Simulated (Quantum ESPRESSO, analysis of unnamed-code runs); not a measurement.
# Vibrations at Si_Ca in CaO (Fm-3m) from displaced atoms (Quantum ESPRESSO)

Aim: the highest vibrational modes at Si_Ca in CaO (Fm-3m), charge +2, from forces under small displacements. Model: a cell of 64 host atoms with 1 Ca taken out and 1 Si put in.

Main program and level: Quantum ESPRESSO 7.5; Quantum ESPRESSO plane-wave DFT, PBE, GBRV 1.5 PBE potentials; relaxation and finite-displacement force constants of a defect supercell.

### Step 1. Set-up

The cell holds 64 atoms: 31 Ca, 32 O and 1 Si. Cell: a = 9.661 Å, b = 9.661 Å, c = 9.661 Å, α = 90.0°, β = 90.0°, γ = 90.0°. It derives from CaO. Nearest the centre at fractional (0.500, 0.500, 0.500): Si57 at 0.04 Å, O63 at 2.40 Å, O62 at 2.40 Å, O46 at 2.41 Å, O31 at 2.42 Å, O53 at 2.42 Å, O61 at 2.45 Å, Ca59 at 3.39 Å. The cell carries charge +2.

The host's cell was relaxed beforehand at this level; the supercell's shortest repeat is 9.7 Å, and it is sampled at the zone centre.

### Step 2. Relaxation

Harmonic modes want a structure without forces; the start is slightly displaced and has no symmetry.

Contents of pw.in:

```
&CONTROL
  calculation = 'relax'
  prefix = 'pwscf'
  outdir = './tmp'
  pseudo_dir = './pseudo'
  tprnfor = .true.
  disk_io = 'low'
  nstep = 90
  forc_conv_thr = 0.00047
  etot_conv_thr = 0.0001
/
&SYSTEM
  ibrav = 0
  nat = 64
  ntyp = 3
  ecutwfc = 45
  ecutrho = 360
  nbnd = 260
  occupations = 'smearing'
  smearing = 'fd'
  degauss = 0.00073499
  tot_charge = 2
  nosym = .true.
/
&ELECTRONS
  conv_thr = 6d-08
  electron_maxstep = 100
  mixing_beta = 0.5
/
&IONS
  ion_dynamics = 'bfgs'
/
ATOMIC_SPECIES
Ca    40.0780 ca_pbe_v1.uspp.F.UPF
O     15.9990 o_pbe_v1.2.uspp.F.UPF
Si    28.0850 si_pbe_v1.uspp.F.UPF
CELL_PARAMETERS angstrom
   9.6614336492    0.0000000000    0.0000000000
   0.0000000000    9.6614336492    0.0000000000
   0.0000000000    0.0000000000    9.6614336492
ATOMIC_POSITIONS crystal
Ca    -0.0012450504   -0.0020561529   -0.0003855975
Ca     0.0006527684    0.2517637856    0.2501703263
Ca     0.2491419793   -0.0012184222    0.2511624762
Ca     0.2525381063    0.2504234911   -0.0019148224
O     -0.0014877686    0.0024841330    0.2503149881
O     -0.0026892513    0.2498700563   -0.0018059835
O      0.2490229896   -0.0007576606   -0.0011074651
O      0.2508591558    0.2499020550    0.2490848699
Ca     0.0006359892    0.0012884040    0.4974491001
Ca    -0.0003985901    0.2484773264    0.7497311653
Ca     0.2479980941    0.0000321232    0.7499411799
Ca     0.2495274960    0.2483730264    0.4993848889
O     -0.0016943586   -0.0021040491    0.7503489944
O     -0.0017223375    0.2518169603    0.5011125486
O      0.2468982605    0.0004224977    0.4982895137
O      0.2500513235    0.2500677415    0.7469128343
Ca    -0.0003624036    0.4996028694    0.0014935680
Ca    -0.0018342725    0.7511458577    0.2482937738
Ca     0.2494856495    0.4986951111    0.2522492489
Ca     0.2508821876    0.7537754218    0.0009966167
O      0.0013119058    0.5013052145    0.2490581964
O     -0.0001087237    0.7520965660   -0.0006156707
O      0.2502931235    0.4999670492    0.0009458480
O      0.2494334556    0.7497634483    0.2503763128
Ca     0.0001599501    0.4986570739    0.5013907611
Ca    -0.0020159760    0.7481351905    0.7480088486
Ca     0.2515012869    0.4994401322    0.7484924033
Ca     0.2482362534    0.7506538333    0.4983622917
O     -0.0019749836    0.5009532639    0.7481420339
O     -0.0005006061    0.7499895023    0.4993085881
O      0.2499160156    0.5020785324    0.4991974884
O      0.2480448443    0.7471483336    0.7496820874
Ca     0.4994530982    0.0004115708   -0.0007207697
Ca     0.4992568829    0.2488801107    0.2491930394
Ca     0.7502487623   -0.0005905222    0.2501559425
Ca     0.7529517160    0.2507438619   -0.0024469813
O      0.5026914167    0.0005399981    0.2485383950
O      0.5014082521    0.2500274115   -0.0009551665
O      0.7490164365   -0.0015423670    0.0000747078
O      0.7516594070    0.2494953356    0.2506533566
Ca     0.5029120617   -0.0018857304    0.5003998200
Ca     0.4995242369    0.2483554365    0.7484073059
Ca     0.7499762688    0.0006736010    0.7491746725
Ca     0.7500844448    0.2511212756    0.5004604305
O      0.5013486666    0.0007163465    0.7507576603
O      0.5028359674    0.2509675146    0.5002010123
O      0.7511022336   -0.0014269989    0.4994756915
O      0.7512315266    0.2509793371    0.7524039316
Ca     0.5000162601    0.4977296416    0.0030232267
Ca     0.5016967867    0.7483562417    0.2521360551
Ca     0.7500503074    0.4971837584    0.2493473734
Ca     0.7492098939    0.7524698946   -0.0012297378
O      0.4996062427    0.4995703110    0.2494116203
O      0.4985808410    0.7503401466    0.0016718088
O      0.7509687656    0.4985599977   -0.0017851633
O      0.7501847141    0.7489029886    0.2490216271
Si     0.4973921656    0.5030282642    0.5014231105
Ca     0.4984879459    0.7514100551    0.7520842980
Ca     0.7462900640    0.4991477278    0.7493976465
Ca     0.7510064570    0.7498114171    0.4996422405
O      0.4999093746    0.5028774079    0.7533535092
O      0.4991851730    0.7485619464    0.5041803627
O      0.7484788832    0.4991097563    0.5000567952
O      0.7507502710    0.7515976442    0.7506070174
K_POINTS gamma
```

On the command line:

```sh
$ OMP_NUM_THREADS=1 mpirun -n 4 pw.x -in pw.in > pw.out
```

The program printed:

```text
[shortened: banners, details of potentials and solvers, and blank lines are left out]
     gamma-point specific algorithms are used
     one sub-group per band group will be used
     scalapack distributed-memory algorithm (size of sub-group:  2*  2 procs)
     bravais-lattice index     =            0
     lattice parameter (alat)  =      18.2575  a.u.
     unit-cell volume          =    6085.8512 (a.u.)^3
     number of atoms/cell      =           64
     number of atomic types    =            3
     number of electrons       =       504.00
     number of Kohn-Sham states=          260
     kinetic-energy cutoff     =      45.0000  Ry
     charge density cutoff     =     360.0000  Ry
     scf convergence threshold =      6.0E-08
     mixing beta               =       0.5000
     number of iterations used =            8  plain     mixing
     energy convergence thresh.=      1.0E-04
     force convergence thresh. =      4.7E-04
     Exchange-correlation= SLA  PW   PBE  PBE
                           (   1   4   3   4   0   0   0)
     nstep                     =           90
     crystal axes: (cart. coord. in units of alat)
               a(1) = (   1.000000   0.000000   0.000000 )
               a(2) = (   0.000000   1.000000   0.000000 )
               a(3) = (   0.000000   0.000000   1.000000 )
     PseudoPot. # 1 for Ca read from file:
     ca_pbe_v1.uspp.F.UPF
     Pseudo is Ultrasoft + core correction, Zval = 10.0
[...]
PseudoPot. # 2 for O  read from file:
     o_pbe_v1.2.uspp.F.UPF
     Pseudo is Ultrasoft + core correction, Zval =  6.0
[...]
PseudoPot. # 3 for Si read from file:
     si_pbe_v1.uspp.F.UPF
     Pseudo is Ultrasoft + core correction, Zval =  4.0
[...]
atomic species   valence    mass     pseudopotential
     Ca               10.00    40.07800     Ca( 1.00)
     O                 6.00    15.99900     O ( 1.00)
     Si                4.00    28.08500     Si( 1.00)
     No symmetry found
     site n.     atom                  positions (alat units)
         1        Ca     tau(   1) = (  -0.0012451  -0.0020562  -0.0003856  )
         2        Ca     tau(   2) = (   0.0006528   0.2517638   0.2501703  )
         3        Ca     tau(   3) = (   0.2491420  -0.0012184   0.2511625  )
         4        Ca     tau(   4) = (   0.2525381   0.2504235  -0.0019148  )
[...]
number of k points=     1  Fermi-Dirac smearing, width (Ry)=  0.0007
                       cart. coord. in units 2pi/alat
        k(    1) = (   0.0000000   0.0000000   0.0000000), wk =   2.0000000
     Dense  grid:   350738 G-vectors     FFT dimensions: ( 120, 120, 120)
     Smooth grid:   124025 G-vectors     FFT dimensions: (  80,  80,  80)
     Check: negative core charge=   -0.000002
     starting charge     505.8301, renormalised to     504.0000
     Self-consistent Calculation
     iteration #  1     ecut=    45.00 Ry     beta= 0.50
     total energy              =   -3368.57260414 Ry
     estimated scf accuracy    <      18.58740993 Ry
     iteration #  2     ecut=    45.00 Ry     beta= 0.50
     total energy              =   -3369.63363990 Ry
     estimated scf accuracy    <      26.32840223 Ry
     iteration #  3     ecut=    45.00 Ry     beta= 0.50
     total energy              =   -3375.51255240 Ry
     estimated scf accuracy    <       4.20476472 Ry
[...]
[... 201 further cycles ...]
[...]
estimated scf accuracy    <       0.00000002 Ry
     iteration #  5     ecut=    45.00 Ry     beta= 0.50
     total energy              =   -3376.10449228 Ry
     estimated scf accuracy    <          3.4E-09 Ry
     iteration #  6     ecut=    45.00 Ry     beta= 0.50
     total energy              =   -3376.10449228 Ry
     estimated scf accuracy    <          8.1E-10 Ry
     iteration #  7     ecut=    45.00 Ry     beta= 0.50
     End of self-consistent calculation
          k = 0.0000 0.0000 0.0000 ( 15552 PWs)   bands (ev):
   -30.7184 -30.7159 -30.7071 -30.3056 -30.3027 -30.3021 -30.2036 -30.1871
   -30.1867 -30.1812 -30.1678 -30.1662 -30.1647 -30.1585 -30.1503 -30.1466
   -30.1461 -30.1384 -30.1168 -29.9538 -29.9473 -29.9470 -29.9459 -29.9322
   -29.9308 -29.9303 -29.9170 -29.9161 -29.9155 -29.9153 -29.9128 -12.1165
[...]
the Fermi energy is     9.7306 ev
!    total energy              =   -3376.10449228 Ry
     estimated scf accuracy    <          6.9E-11 Ry
     smearing contrib. (-TS)   =       0.00000000 Ry
     internal energy E=F+TS    =   -3376.10449228 Ry
     The total energy is F=E-TS. E is the sum of the following terms:
     one-electron contribution =    -850.92321061 Ry
     hartree contribution      =     671.31328815 Ry
     xc contribution           =    -611.04982739 Ry
     ewald contribution        =   -2585.44474243 Ry
     convergence has been achieved in   7 iterations
     Forces acting on atoms (cartesian axes, Ry/au):
     atom    1 type  1   force =    -0.00006428   -0.00002240   -0.00001728
     atom    2 type  1   force =    -0.00000295    0.00007015    0.00008648
     atom    3 type  1   force =     0.00005928   -0.00002598    0.00009205
     atom    4 type  1   force =     0.00017618    0.00005646    0.00000977
[...]
Total force =     0.001459     Total SCF correction =     0.000023
     Energy error            =      4.9E-06 Ry
     Gradient error          =      5.8E-04 Ry/Bohr
     number of scf cycles    =  23
     number of bfgs steps    =  22
     energy             old  =   -3376.1044873743 Ry
     energy             new  =   -3376.1044922787 Ry
     CASE: energy            _new < energy            _old
     new trust radius        =       0.0027987459 bohr
     new conv_thr            =       0.0000000006 Ry
ATOMIC_POSITIONS (crystal)
Ca              -0.0001454385       -0.0000797274       -0.0001136057
Ca              -0.0001973296        0.2496003481        0.2494210746
Ca               0.2494085509       -0.0000155953        0.2494933926
Ca               0.2493081780        0.2496278437       -0.0001211515
[...]
Check: negative core charge=   -0.000002
     Self-consistent Calculation
     iteration #  1     ecut=    45.00 Ry     beta= 0.50
     total energy              =   -3376.10449455 Ry
     estimated scf accuracy    <       0.00000398 Ry
     iteration #  2     ecut=    45.00 Ry     beta= 0.50
     total energy              =   -3376.10449522 Ry
     estimated scf accuracy    <       0.00000050 Ry
     iteration #  3     ecut=    45.00 Ry     beta= 0.50
     total energy              =   -3376.10449531 Ry
     estimated scf accuracy    <       0.00000010 Ry
     iteration #  4     ecut=    45.00 Ry     beta= 0.50
     total energy              =   -3376.10449533 Ry
     estimated scf accuracy    <       0.00000002 Ry
     iteration #  5     ecut=    45.00 Ry     beta= 0.50
     total energy              =   -3376.10449533 Ry
     estimated scf accuracy    <          2.4E-09 Ry
     iteration #  6     ecut=    45.00 Ry     beta= 0.50
     End of self-consistent calculation
          k = 0.0000 0.0000 0.0000 ( 15552 PWs)   bands (ev):
   -30.7162 -30.7147 -30.7058 -30.3076 -30.3047 -30.3040 -30.2033 -30.1868
   -30.1867 -30.1817 -30.1678 -30.1662 -30.1651 -30.1580 -30.1506 -30.1474
   -30.1466 -30.1395 -30.1151 -29.9534 -29.9470 -29.9468 -29.9459 -29.9318
   -29.9305 -29.9303 -29.9166 -29.9158 -29.9154 -29.9151 -29.9129 -12.1155
[...]
the Fermi energy is     9.7307 ev
!    total energy              =   -3376.10449533 Ry
     estimated scf accuracy    <          4.8E-10 Ry
     smearing contrib. (-TS)   =       0.00000000 Ry
     internal energy E=F+TS    =   -3376.10449533 Ry
     The total energy is F=E-TS. E is the sum of the following terms:
     one-electron contribution =    -850.91503570 Ry
     hartree contribution      =     671.30899088 Ry
     xc contribution           =    -611.04952314 Ry
     ewald contribution        =   -2585.44892737 Ry
     convergence has been achieved in   6 iterations
     Forces acting on atoms (cartesian axes, Ry/au):
     atom    1 type  1   force =    -0.00004915   -0.00000254   -0.00001656
     atom    2 type  1   force =     0.00001499    0.00005678    0.00011771
     atom    3 type  1   force =     0.00008416   -0.00001110    0.00009241
     atom    4 type  1   force =     0.00020203    0.00004245    0.00000519
[...]
Total force =     0.001077     Total SCF correction =     0.000042
     Energy error            =      3.1E-06 Ry
     Gradient error          =      4.6E-04 Ry/Bohr
     bfgs converged in  24 scf cycles and  23 bfgs steps
     (criteria: energy <  1.0E-04 Ry, force <  4.7E-04 Ry/Bohr)
     End of BFGS Geometry Optimization
     Final energy             =   -3376.1044953344 Ry
Begin final coordinates
ATOMIC_POSITIONS (crystal)
Ca              -0.0001454385       -0.0000797274       -0.0001136057
Ca              -0.0001973296        0.2496003481        0.2494210746
Ca               0.2494085509       -0.0000155953        0.2494933926
Ca               0.2493081780        0.2496278437       -0.0001211515
[...]
End final coordinates
   JOB DONE.
```

It took 24 min on 4 MPI ranks of Arm Neoverse V1, shared host; peak memory 2.1 GiB; 1.6 h of CPU time.

Step by step (22 of 24):

```
step  energy less that of the first step (eV)
   0                                   0.0000
   1                                  -0.4292
   2                                  -0.9372
   3                                  -1.5907
   4                                  -2.2337
   5                                  -3.0418
   7                                  -4.4905
   8                                  -4.6271
   9                                  -4.7995
  10                                  -4.8543
  11                                  -4.8613
  12                                  -4.8680
  13                                  -4.8720
  14                                  -4.8739
  15                                  -4.8746
  16                                  -4.8750
  18                                  -4.8753
  19                                  -4.8755
  20                                  -4.8756
  21                                  -4.8757
  22                                  -4.8757
  23                                  -4.8758
```

The atoms that moved most (Å):

| atom | dx | dy | dz | length |
| --- | --- | --- | --- | --- |
| O61 | 0.001 | -0.034 | -0.524 | 0.525 |
| O31 | 0.495 | -0.026 | 0.006 | 0.496 |
| O53 | 0.003 | -0.002 | 0.493 | 0.493 |
| O62 | 0.008 | -0.489 | -0.042 | 0.491 |
| O63 | -0.473 | 0.003 | -0.002 | 0.473 |
| O46 | -0.028 | 0.453 | -0.003 | 0.453 |
| O15 | 0.102 | -0.005 | 0.015 | 0.103 |
| O37 | -0.028 | -0.007 | 0.087 | 0.091 |

First to last step the energy falls by 4.876 eV; the largest move, 0.52 Å, is that of O61.

### Step 3. Displaced atoms

Forces at +u and −u give one row of force constants by a central difference; the threshold is tighter, since small differences of forces are read.

7 atoms, those nearest to the centre (O31, O46, O53, Si57, O61, O62 and O63) are moved by ±0.015 Å along x, y and z, one at a time: 42 runs. The first:

Contents of pw.in:

```
&CONTROL
  calculation = 'scf'
  prefix = 'pwscf'
  outdir = './tmp'
  pseudo_dir = './pseudo'
  tprnfor = .true.
  disk_io = 'low'
/
&SYSTEM
  ibrav = 0
  nat = 64
  ntyp = 3
  ecutwfc = 45
  ecutrho = 360
  nbnd = 260
  occupations = 'smearing'
  smearing = 'fd'
  degauss = 0.00073499
  tot_charge = 2
  nosym = .true.
/
&ELECTRONS
  conv_thr = 1d-09
  electron_maxstep = 100
  mixing_beta = 0.5
  startingpot = 'file'
  startingwfc = 'file'
/
ATOMIC_SPECIES
Ca    40.0780 ca_pbe_v1.uspp.F.UPF
O     15.9990 o_pbe_v1.2.uspp.F.UPF
Si    28.0850 si_pbe_v1.uspp.F.UPF
CELL_PARAMETERS angstrom
   9.6614336492    0.0000000000    0.0000000000
   0.0000000000    9.6614336492    0.0000000000
   0.0000000000    0.0000000000    9.6614336492
ATOMIC_POSITIONS crystal
Ca    -0.0001454385   -0.0000797274   -0.0001136057
Ca    -0.0001973296    0.2496003481    0.2494210746
[... 28 atom lines left out ...]
O      0.3026890692    0.4994029241    0.4998662704
[... 21 atom lines left out ...]
O      0.4999666697    0.4994020644    0.3004728233
[... 3 atom lines left out ...]
Si     0.4997666818    0.5004791324    0.4998955584
[... 3 atom lines left out ...]
O      0.4999747294    0.4993928152    0.6991511991
O      0.4999739372    0.6979493765    0.4998492860
O      0.6995166314    0.4994128803    0.4998743781
O      0.7483520988    0.7484240233    0.7483992834
K_POINTS gamma
```

The program printed:

```text
[shortened: banners, details of potentials and solvers, and blank lines are left out]
[banner, memory and clock lines left out]
     gamma-point specific algorithms are used
     one sub-group per band group will be used
     bravais-lattice index     =            0
     lattice parameter (alat)  =      18.2575  a.u.
     unit-cell volume          =    6085.8512 (a.u.)^3
     number of atoms/cell      =           64
     number of atomic types    =            3
     number of electrons       =       504.00
     number of Kohn-Sham states=          260
     kinetic-energy cutoff     =      45.0000  Ry
     charge density cutoff     =     360.0000  Ry
     scf convergence threshold =      1.0E-09
     mixing beta               =       0.5000
     number of iterations used =            8  plain     mixing
     Exchange-correlation= SLA  PW   PBE  PBE
                           (   1   4   3   4   0   0   0)
     crystal axes: (cart. coord. in units of alat)
[...]
Check: negative core charge=   -0.000002
     The initial density is read from file :
     ./tmp/pwscf.save/charge-density
     Self-consistent Calculation
     iteration #  1     ecut=    45.00 Ry     beta= 0.50
     total energy              =   -3376.09962876 Ry
     estimated scf accuracy    <       0.02724517 Ry
     iteration #  2     ecut=    45.00 Ry     beta= 0.50
[...]
total energy              =   -3376.10444317 Ry
     estimated scf accuracy    <          1.1E-09 Ry
     iteration # 10     ecut=    45.00 Ry     beta= 0.50
[...]
k = 0.0000 0.0000 0.0000 ( 15552 PWs)   bands (ev):
   -30.7315 -30.7108 -30.7018 -30.3096 -30.3070 -30.3030 -30.2053 -30.1873
[...]
the Fermi energy is     9.7296 ev
!    total energy              =   -3376.10444317 Ry
     estimated scf accuracy    <          1.1E-10 Ry
[...]
convergence has been achieved in  10 iterations
     Forces acting on atoms (cartesian axes, Ry/au):
     atom    1 type  1   force =    -0.00008548   -0.00000298   -0.00001638
[...]
Total force =     0.005143     Total SCF correction =     0.000037
```

The job ended after 65 s (4 MPI ranks; peak memory 1.9 GiB; 4.3 min of CPU time).

Force on Si57 when it is itself moved (eV/Å):

```csv
move,Fx,Fy,Fz
−x,0.2020,-0.0033,-0.0003
+x,-0.2039,-0.0034,-0.0003
−y,-0.0012,0.1917,-0.0003
+y,-0.0013,-0.2011,-0.0003
−z,-0.0012,-0.0034,0.2010
+z,-0.0012,-0.0034,-0.2017
```

The 42 runs took 44 min together.

### Step 4. The modes

The force constants among the moved atoms are symmetrised, corrected on the diagonal by the sum over all atoms, weighted by the masses and diagonalised.

Frequencies (cm⁻¹): 207, 223, 223, 224, 229, 280, 280, 280, 290, 291, 295, 356, 357, 357, 445, 446, 447, 493, 507, 507, 507.

The highest, neighbours within 1.3 cm⁻¹ together:

```csv
mode (cm⁻¹),modes,mostly on,share
507,3,6 O atoms,0.69
493,1,6 O atoms,0.99
446,3,6 O atoms,1.00
356,3,6 O atoms,1.00
295,1,Si57 and 3 O,0.96
291,1,Si57 and 5 O,0.99
```

### Step 5. What came out

```json
{
 "atoms displaced": "7",
 "highest modes": "507 (3 modes), 493, 446 (3 modes), 356 (3 modes) cm⁻¹",
 "highest mode lies on": "6 O atoms, share 0.69"
}
```

**Reading.** The highest mode lies at 507 cm⁻¹, with a share of 0.69 on 6 O atoms. In the relaxed cell the nearest neighbours of Si57 are O62 at 1.91 Å, O31 at 1.92 Å and O61 at 1.93 Å. The host's spectrum isn't part of this session; modes inside it are discrete here only because the other atoms are held. The runs told in this session's steps took 68 min of wall time together, on 4 MPI ranks. Limits: harmonic modes at zero temperature, one cell at the zone centre, and PBE's own bond lengths, which move frequencies by a few per cent; hydrogen in a bridge or a short hydrogen bond is strongly anharmonic, and modes on the outer displaced atoms depend on the cut.

[Logs are printed without paths, hosts, clocks, repeated set-up lines and the standing remarks that a program may print on its own settings, such as how far it seeks lower states.]

[Hosts, paths, dates, database ids (printed as entryN), source tags and the programs' standing remarks are cut or masked in the printed files.]
